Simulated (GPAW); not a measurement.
# STM contrast on VBr3 monolayer

Wanted: filled- and empty-state images of VBr3 monolayer, with its work function.

Main program and level: GPAW 26.7.0; GPAW, PAW setups; layer in a repeated cell with vacuum, relaxation of atoms and in-plane cell, in the first sound run; inputs show where later runs differ.

## Step 1: The starting structure

The cell holds 8 atoms: 6 Br and 2 V. Its edges and angles: a = 6.757 Å, b = 6.757 Å, c = 21.081 Å, α = 90.0°, β = 90.0°, γ = 120.0°. Vacuum lies along c.

Structure file:

```cif
data_structure
_symmetry_space_group_name_H-M 'P 1'
_symmetry_Int_Tables_number 1
_cell_length_a 6.7572
_cell_length_b 6.7572
_cell_length_c 21.0813
_cell_angle_alpha 90.000
_cell_angle_beta 90.000
_cell_angle_gamma 120.000
_cell_volume 833.62
loop_
_atom_site_label
_atom_site_type_symbol
_atom_site_fract_x
_atom_site_fract_y
_atom_site_fract_z
_atom_site_occupancy
Br1 Br 0.64000 0.00000 0.42692 1
Br2 Br 0.00000 0.64000 0.42692 1
Br3 Br 0.36000 0.36000 0.42692 1
V4 V 0.33333 0.66667 0.50000 1
V5 V 0.66667 0.33333 0.50000 1
Br6 Br 0.36000 0.00000 0.57308 1
Br7 Br 0.00000 0.36000 0.57308 1
Br8 Br 0.64000 0.64000 0.57308 1
```

## Step 2: Relaxing the atoms

The atoms are relaxed first, since the surface dipole, and with it the work function, follows the positions of the outer layers.

File run.py:

```python
import json
import numpy as np
from ase import Atoms
from ase.filters import FrechetCellFilter
from ase.optimize import BFGS
from gpaw import GPAW, PW

slab = Atoms(
    ['Br', 'Br', 'Br', 'V', 'V', 'Br', 'Br', 'Br'],
    positions=[
        [4.32464, 0.00000, 9.00000],
        [-2.16232, 3.74525, 9.00000],
        [1.21630, 2.10670, 9.00000],
        [-0.00000, 3.90130, 10.54065],
        [3.37863, 1.95065, 10.54065],
        [2.43261, 0.00000, 12.08131],
        [-1.21630, 2.10670, 12.08131],
        [2.16232, 3.74525, 12.08131]],
    cell=[[6.75725, 0.0, 0.0], [-3.37862, 5.85195, 0.0], [0.0, 0.0, 21.0813]],
    pbc=[True, True, True],
    magmoms=[0.0, 0.0, 0.0, 1.0, 1.0, 0.0, 0.0, 0.0])

slab.calc = GPAW(mode=PW(600), xc='PBE', kpts={'size': (6, 6, 1), 'gamma': True},
                 occupations={'name': 'fermi-dirac', 'width': 0.05}, nbands='160%',
                 convergence={'density': 1e-05}, maxiter=200,
                 symmetry={'tolerance': 1e-3}, txt='slab.txt')
result = {}
# The in-plane cell is free; stress needs a cell that repeats along all three vectors
path = []
opt = BFGS(FrechetCellFilter(slab, mask=[1, 1, 0, 0, 0, 1]), maxstep=0.2)
opt.attach(lambda: path.append((slab.get_potential_energy(), slab.positions.tolist(), slab.get_forces().tolist())))
result['relaxed'] = bool(opt.run(fmax=0.02, steps=45))
result['path'] = path
result['cell'] = slab.cell.tolist()
print('in-plane lattice', slab.cell.cellpar().round(4)[[0, 1, 5]])
energy = slab.get_potential_energy()
fermi = slab.calc.get_fermi_level()
v = slab.calc.get_electrostatic_potential().mean((0, 1)) - fermi
n = slab.calc.get_pseudo_density().mean((0, 1))
L = slab.cell[2, 2]
z = np.arange(len(v)) * L / len(v)
low, high = slab.positions[:, 2].min(), slab.positions[:, 2].max()
below, above = np.interp([low - 6.8, high + 6.8], z, v)
slopes = [np.interp(x, z, np.gradient(v, z)) for x in (low - 6.8, high + 6.8)]
eps = np.array([[slab.calc.get_eigenvalues(k, s) for k in range(len(slab.calc.get_ibz_k_points()))]
                for s in range(slab.calc.get_number_of_spins())]) - fermi
top, bottom = eps[eps < 0].max(), eps[eps > 0].min()
dipole = slab.get_dipole_moment()[2]
print(f'energy {energy:.4f} eV, Fermi level {fermi:.4f} eV, dipole {dipole:.5f} e A')
print(f'potential 6.8 A off the faces, from the Fermi level: lower {below:.4f} eV, upper {above:.4f} eV')
print(f'slope of the potential there: lower {slopes[0]:.5f}, upper {slopes[1]:.5f} eV/A')
print(f'nearest levels on the mesh: {top:.4f} and {bottom:.4f} eV')
print('magnetic moment', round(slab.get_magnetic_moment(), 3))
result.update(energy=energy, fermi=fermi, dipole=dipole, below=below, above=above, slopes=slopes, edges=[top, bottom],
              z=z.tolist(), v=v.tolist(), n=n.tolist(), positions=slab.positions.tolist(),
              forces=slab.get_forces(apply_constraint=False).tolist(), moments=slab.get_magnetic_moments().tolist())
json.dump(result, open('result.json', 'w'))
```

Command:

```sh
> OMP_NUM_THREADS=1 OPENBLAS_NUM_THREADS=1 python run.py
```

Log:

```text
Step          Energy          fmax
BFGS:    0      -33.533327        0.907187
BFGS:    1      -33.620004        0.827207
BFGS:    2      -33.970461        0.326915
BFGS:    3      -33.998147        0.150040
BFGS:    4      -33.999946        0.113587
BFGS:    5      -34.001507        0.087730
BFGS:    6      -34.005566        0.101679
BFGS:    7      -34.010192        0.090456
BFGS:    8      -34.013126        0.045243
BFGS:    9      -34.013766        0.014176
in-plane lattice [  6.6091   6.6091 120.    ]
energy -33.9843 eV, Fermi level -3.2672 eV, dipole 0.00016 e A
potential 6.8 A off the faces, from the Fermi level: lower 5.6177 eV, upper 5.6175 eV
slope of the potential there: lower 0.00007, upper 0.00004 eV/A
nearest levels on the mesh: -0.0492 and 0.0117 eV
magnetic moment 4.0
```

Run time: 2.5 h. Hardware: 1 thread of Arm Neoverse N1, shared host; peak memory 1.5 GiB.

Numbers from this step:

```
dipole along the normal                    : 1.59e-4 e·Å
levels nearest the Fermi level on the mesh : -0.04919, 0.01168 eV from the Fermi level
site moments                               : -0.04512, -0.04512, -0.04512, 1.890, 1.890, -0.04512, -0.04512, -0.04512 μB
sum of the site moments                    : 3.509 μB
```

The electrostatic potential energy of an electron (without an applied field's), less the Fermi level, planar mean by z:

| z (Å) | electrostatic potential energy of an electron (without an applied field's), less the Fermi level, planar mean (eV) |
| --- | --- |
| 0 | 5.62 |
| 1 | 5.62 |
| 2 | 5.62 |
| 3 | 5.62 |
| 4 | 5.62 |
| 5 | 5.62 |
| 6 | 5.62 |
| 7 | 5.56 |
| 8 | 4.17 |
| 9 | -11.1 |
| 10 | -1.67 |
| 11 | -2.01 |
| 12 | -11.5 |
| 13 | 3.75 |
| 14 | 5.54 |
| 15 | 5.61 |
| 16 | 5.62 |
| 17 | 5.62 |
| 18 | 5.62 |
| 19 | 5.62 |
| 20 | 5.62 |

The pseudo valence density, planar mean oscillates, so the rows of the table below give means over windows of 0.5 Å about each position, cut where the curve ends. Its maxima inside the range that stand out by 2 % of the span (Å: e/Å³): 9.49: 0.354, 10.54: 0.827, 11.59: 0.354. Its minima: 9.84: 0.298, 11.24: 0.298.

Pseudo valence density, planar mean against z; means over each step:

z (Å), pseudo valence density, planar mean (e/Å³) and a bar:
```
      5.5      0.000 
      6.0      0.000 
      6.5      0.001 
      7.0      0.004 
      7.5      0.019 #
      8.0      0.088 ####
      8.5      0.255 ###########
      9.0      0.314 #############
      9.5      0.337 ##############
     10.0      0.375 ################
     10.5      0.712 ##############################
     11.0      0.419 ##################
     11.5      0.334 ##############
     12.0      0.317 #############
     12.5      0.274 ############
     13.0      0.112 #####
     13.5      0.025 #
     14.0      0.005 
     14.5      0.001 
     15.0      0.000 
     15.5      0.000
```

Site moment by atom:

| atom | site moment (μB) |
| --- | --- |
| Br1 | -0.05 |
| Br2 | -0.05 |
| Br3 | -0.05 |
| V4 | 1.89 |
| V5 | 1.89 |
| Br6 | -0.05 |
| Br7 | -0.05 |
| Br8 | -0.05 |

The relaxation lowered the energy of the cell by 0.498 eV (energies extrapolated to zero smearing; the optimiser's log prints free energies). The largest force left on a free atom is 0.014 eV/Å.

## Step 3: The slab's potential

With the geometry fixed, the planar mean of the potential gives the vacuum level on each side.

This step: GPAW, PAW setups; slab in vacuum (GPAW 26.7.0).

The cell differs from the one that the last finished run ended in (c 21.081 → 20.929 Å).

File run.py:

```python
import json
import numpy as np
from ase import Atoms
from ase.dft.stm import STM
from gpaw import GPAW, PW

slab = Atoms(
    ['Br', 'Br', 'Br', 'V', 'V', 'Br', 'Br', 'Br'],
    positions=[
        [4.14024, 0.00000, 9.00000],
        [-2.07012, 3.58556, 9.00000],
        [1.23444, 2.13813, 9.00000],
        [0.00000, 3.81579, 10.46471],
        [3.30458, 1.90789, 10.46471],
        [2.46890, 0.00000, 11.92943],
        [-1.23444, 2.13813, 11.92943],
        [2.07012, 3.58556, 11.92943]],
    cell=[[6.60914, 0.0, 0.0], [-3.30457, 5.72368, 0.0], [0.0, 0.0, 20.9294]],
    pbc=[True, True, False],
    magmoms=[0.0, 0.0, 0.0, 1.0, 1.0, 0.0, 0.0, 0.0])

slab.calc = GPAW(mode=PW(400), xc='PBE', kpts={'size': (6, 6, 1), 'gamma': True},
                 occupations={'name': 'fermi-dirac', 'width': 0.05}, nbands='160%',
                 convergence={'density': 1e-05}, maxiter=200,
                 poissonsolver={'dipolelayer': 'xy'},
                 symmetry={'tolerance': 1e-3}, txt='slab.txt')
result = {}
energy = slab.get_potential_energy()
fermi = slab.calc.get_fermi_level()
v = slab.calc.get_electrostatic_potential().mean((0, 1)) - fermi
n = slab.calc.get_pseudo_density().mean((0, 1))
L = slab.cell[2, 2]
z = np.arange(len(v)) * L / len(v)
low, high = slab.positions[:, 2].min(), slab.positions[:, 2].max()
below, above = np.interp([low - 6.8, high + 6.8], z, v)
slopes = [np.interp(x, z, np.gradient(v, z)) for x in (low - 6.8, high + 6.8)]
eps = np.array([[slab.calc.get_eigenvalues(k, s) for k in range(len(slab.calc.get_ibz_k_points()))]
                for s in range(slab.calc.get_number_of_spins())]) - fermi
top, bottom = eps[eps < 0].max(), eps[eps > 0].min()
dipole = slab.get_dipole_moment()[2]
print(f'energy {energy:.4f} eV, Fermi level {fermi:.4f} eV, dipole {dipole:.5f} e A')
print(f'potential 6.8 A off the faces, from the Fermi level: lower {below:.4f} eV, upper {above:.4f} eV')
print(f'slope of the potential there: lower {slopes[0]:.5f}, upper {slopes[1]:.5f} eV/A')
print(f'nearest levels on the mesh: {top:.4f} and {bottom:.4f} eV')
print('magnetic moment', round(slab.get_magnetic_moment(), 3))
result.update(energy=energy, fermi=fermi, dipole=dipole, below=below, above=above, slopes=slopes, edges=[top, bottom],
              z=z.tolist(), v=v.tolist(), n=n.tolist(), positions=slab.positions.tolist(),
              forces=slab.get_forces(apply_constraint=False).tolist(), moments=slab.get_magnetic_moments().tolist())

# Images need the states of the whole zone, up to time reversal
slab.calc = slab.calc.fixed_density(symmetry={'point_group': False}, txt='states.txt', nbands='250%',
                                    convergence={'bands': 'CBM+1.3'})
stm = STM(slab)
result['stm'] = []
for bias in [-1.0, 1.0]:
    height = high + 3.0
    current = stm.get_averaged_current(bias, height)
    x, y, h = stm.scan(bias, current)
    i, f = divmod(height / L * stm.ldos.shape[2], 1)
    I = abs((1 - f) * stm.ldos[:, :, int(i)] + f * stm.ldos[:, :, int(i) + 1])
    print(f'bias {bias} V: mean current at 3.0 A {current:.4e}, corrugation {np.ptp(h):.4f} A')
    result['stm'].append(dict(bias=bias, current=current, h=(h - high).tolist(), I=I.tolist()))
json.dump(result, open('result.json', 'w'))
```

Log:

```text
energy -33.9296 eV, Fermi level -3.2482 eV, dipole 0.00073 e A
potential 6.8 A off the faces, from the Fermi level: lower 5.6177 eV, upper 5.6138 eV
slope of the potential there: lower 0.00001, upper -0.00001 eV/A
nearest levels on the mesh: -0.0491 and 0.0116 eV
magnetic moment 4.0
bias -1.0 V: mean current at 3.0 A 1.6110e-05, corrugation 1.3023 A
bias 1.0 V: mean current at 3.0 A 7.5854e-06, corrugation 0.6687 A
```

The job ended after 40 min (1 thread; peak memory 1.6 GiB).

This step gave:

```yaml
dipole_along_the_normal: 7.25e-4 e·Å
levels_nearest_the_fermi_level_on_the_mesh: -0.04914, 0.01155 eV from the Fermi level
upper_work_function: 5.614 eV
lower_work_function: 5.618 eV
site_moments: -0.04509, -0.04509, -0.04509, 1.888, 1.888, -0.04509, -0.04509, -0.04509 μB
corrugation_minus_1: 1.302 Å
corrugation_1: 0.6687 Å
sum_of_the_site_moments: 3.506 μB
```

Electrostatic potential energy of an electron (without an applied field's), less the Fermi level, planar mean against z:

z (Å), electrostatic potential energy of an electron (without an applied field's), less the Fermi level, planar mean (eV) and a bar from the least value:
```
        0        5.6 ##############################
        1        5.6 ##############################
        2        5.6 ##############################
        3        5.6 ##############################
        4        5.6 ##############################
        5        5.6 ##############################
        6        5.6 ##############################
        7        5.5 ##############################
        8        3.8 ###########################
        9      -11.5 
       10       -2.0 #################
       11       -1.7 #################
       12      -11.1 #
       13        4.1 ###########################
       14        5.6 ##############################
       15        5.6 ##############################
       16        5.6 ##############################
       17        5.6 ##############################
       18        5.6 ##############################
       19        5.6 ##############################
       20        5.6 ##############################
```

The pseudo valence density, planar mean oscillates, so the rows of the table below give means over windows of 1 Å about each position, cut where the curve ends. Its maxima inside the range that stand out by 2 % of the span (Å: e/Å³): 9.4: 0.355, 10.5: 0.827, 11.5: 0.355. Its minima: 9.8: 0.296, 11.1: 0.296.

The pseudo valence density, planar mean by z; means over each step:

z (Å), pseudo valence density, planar mean (e/Å³) and a bar:
```
        5      0.000 
        6      0.000 
        7      0.007 
        8      0.125 ########
        9      0.320 ####################
       10      0.473 ##############################
       11      0.445 ############################
       12      0.315 ####################
       13      0.108 #######
       14      0.005 
       15      0.000 
       16      0.000
```

Tip height over the top atom over a1 and a2. Sample bias -1 V, constant current at the mean current 3.0 Å over the top atom.

Values in Å, 12 rows by 16 columns, each cell a mean:
```
2.13 2.42 2.71 2.94 3.10 3.19 3.22 3.20 3.14 3.03 2.88 2.74 2.61 2.48 2.30 2.12
2.39 2.60 2.82 2.99 3.10 3.15 3.14 3.09 3.02 2.95 2.88 2.84 2.77 2.67 2.51 2.37
2.61 2.74 2.87 2.98 3.02 3.03 3.02 2.99 2.99 3.01 3.03 3.01 2.94 2.82 2.68 2.57
2.84 2.92 2.96 2.98 2.98 2.96 2.97 3.02 3.10 3.16 3.17 3.13 3.04 2.92 2.78 2.77
3.05 3.08 3.07 3.03 2.98 2.97 3.02 3.12 3.20 3.22 3.21 3.16 3.04 2.94 2.90 2.97
3.18 3.19 3.15 3.06 2.99 2.99 3.07 3.17 3.22 3.22 3.18 3.09 3.00 2.98 3.04 3.14
3.23 3.21 3.13 3.02 2.95 2.98 3.07 3.14 3.16 3.13 3.06 2.99 2.99 3.05 3.16 3.22
3.19 3.13 3.02 2.89 2.84 2.92 2.99 3.03 3.03 3.01 2.97 2.96 3.01 3.11 3.19 3.21
3.05 2.95 2.81 2.70 2.72 2.81 2.90 2.97 2.99 2.98 2.97 2.97 3.01 3.08 3.13 3.11
2.78 2.63 2.51 2.54 2.69 2.85 2.98 3.05 3.08 3.06 3.01 2.97 2.96 2.96 2.95 2.89
2.39 2.28 2.37 2.61 2.85 3.02 3.13 3.18 3.18 3.13 3.03 2.92 2.82 2.75 2.67 2.55
2.01 2.19 2.53 2.80 3.01 3.15 3.21 3.23 3.20 3.12 2.99 2.82 2.66 2.51 2.35 2.14
```
Columns: a1 from 0 to 0.969; rows upwards: a2 from 0 to 0.969.

Local density of states summed over the bias window over a1 and a2. Sample bias -1 V, constant height 3.0 Å over the top atom.

Ten even steps from '0' (0.28 × 1e-5 arbitrary) to '9' (3.32 × 1e-5 arbitrary), each cell a mean:
```
00001123567899987654322111000000
00011234567888776543322111100000
00112234566776655433322221111000
01112334555555544333333322211100
11122334444444444444444433221111
12223334444443444455665544322111
23333444433333445667777654332222
34444444433344556789987654332233
55555554433445567899987654333344
67776654444445678999876544334456
88877654444455688988765444444567
99987654433455677776554444455789
99876543333445666655444344556789
98765433333344455444433344567899
77654322222333444443333344567788
54432221122233334444333444556666
33221111112233444444444444445544
21111001122334455555444333333332
11000001123455666665543333322211
00000011234567787765543322211110
00000112345789998775443221110000
00000123457899998765432211000000
```
Columns: a1 from 0 to 0.969; rows upwards: a2 from 0 to 0.969.

Tip height over the top atom over a1 and a2. Sample bias 1 V, constant current at the mean current 3.0 Å over the top atom.

Values in Å, 12 rows by 16 columns, each cell a mean:
```
3.00 3.02 3.05 3.05 3.05 3.06 3.09 3.11 3.11 3.08 3.05 3.03 3.02 3.02 3.02 3.00
3.01 3.03 3.04 3.01 2.98 2.97 2.98 2.98 2.98 2.98 3.01 3.04 3.05 3.05 3.03 3.02
3.02 3.02 3.00 2.94 2.85 2.78 2.76 2.79 2.87 2.95 3.01 3.05 3.07 3.06 3.04 3.02
3.06 3.04 2.98 2.86 2.67 2.52 2.58 2.76 2.91 3.01 3.06 3.07 3.04 3.03 3.03 3.04
3.11 3.08 2.98 2.83 2.63 2.59 2.77 2.94 3.05 3.10 3.08 3.02 2.98 2.98 3.01 3.08
3.14 3.09 2.98 2.84 2.77 2.85 2.99 3.09 3.14 3.10 3.01 2.91 2.87 2.93 3.03 3.12
3.12 3.06 2.98 2.92 2.94 3.01 3.10 3.13 3.09 2.99 2.83 2.70 2.75 2.92 3.04 3.12
3.08 3.04 3.01 3.00 3.02 3.07 3.09 3.05 2.95 2.78 2.57 2.54 2.73 2.91 3.02 3.08
3.07 3.05 3.04 3.03 3.03 3.04 3.01 2.94 2.81 2.66 2.58 2.65 2.81 2.93 3.01 3.06
3.06 3.04 3.02 3.02 3.03 3.02 2.98 2.92 2.87 2.86 2.86 2.89 2.94 3.00 3.03 3.06
3.02 3.02 3.02 3.03 3.04 3.03 3.02 3.02 3.03 3.04 3.02 3.01 3.01 3.03 3.04 3.04
2.98 3.01 3.04 3.06 3.07 3.07 3.09 3.12 3.14 3.13 3.09 3.05 3.02 3.02 3.02 3.00
```
Columns: a1 from 0 to 0.969; rows upwards: a2 from 0 to 0.969.

Local density of states summed over the bias window over a1 and a2. Sample bias 1 V, constant height 3.0 Å over the top atom.

Ten even steps from '0' (0.23 × 1e-5 arbitrary) to '9' (1.15 × 1e-5 arbitrary), each cell a mean:
```
55666677777788999988776666666655
56666666666777787776666666666655
66666666555555555555566666666666
66666655443333344444566667766666
66666544322222223344566777766666
66665543211000122345667777666666
77765432100000123456777766666666
88765432100001235677777665555667
88876432100123457888876554555678
99876432111235679998765433445689
99875432223456899987643323345789
99865433345678999875422112346789
88765444456788987653210012346788
87765555567788765432100012345678
77666666667776654210000012345677
77666666666665443210000122345667
77766666666655432211112233456667
76666666666654433333333344566677
66666666666655555555555555666666
66666666666666667777666666666666
55566667777777889988877666666665
55566677777788999999877666666655
```
Columns: a1 from 0 to 0.969; rows upwards: a2 from 0 to 0.969.

The potential is flat to 1.3e-5 eV/Å where it is read, so the vacuum is wide enough.

## Step 4: Results

| Property | Result |
| --- | --- |
| work function, both faces | 5.61 eV |
| dipole along the normal | 7.3e-4 e Å |
| corrugation at -1 V | 1.30 Å |
| corrugation at 1 V | 0.669 Å |

The corrugation at constant current is largest at -1 V, where the tip height varies by 1.3 Å over the cell. Negative sample bias images filled states, positive bias empty ones. The images are of Tersoff-Hamann type: an s-wave tip, no tip-sample forces, heights closer than in a microscope. The small printed dipole stands for a step of -3.5 meV from the lower to the upper face, and the probes find -3.9 meV; values this small are near the numerical noise of both. One magnetic start was tried; another order may lie lower. The layer's cell and atoms come from the relaxation; spin-orbit coupling and temperature are left out.

[Logs are printed without paths, hosts, clocks, repeated set-up lines and the standing remarks that a program may print on its own settings, such as how far it seeks lower states.]

[Hosts, paths, dates, database ids (printed as entryN), source tags and the programs' standing remarks are cut or masked in the printed files.]
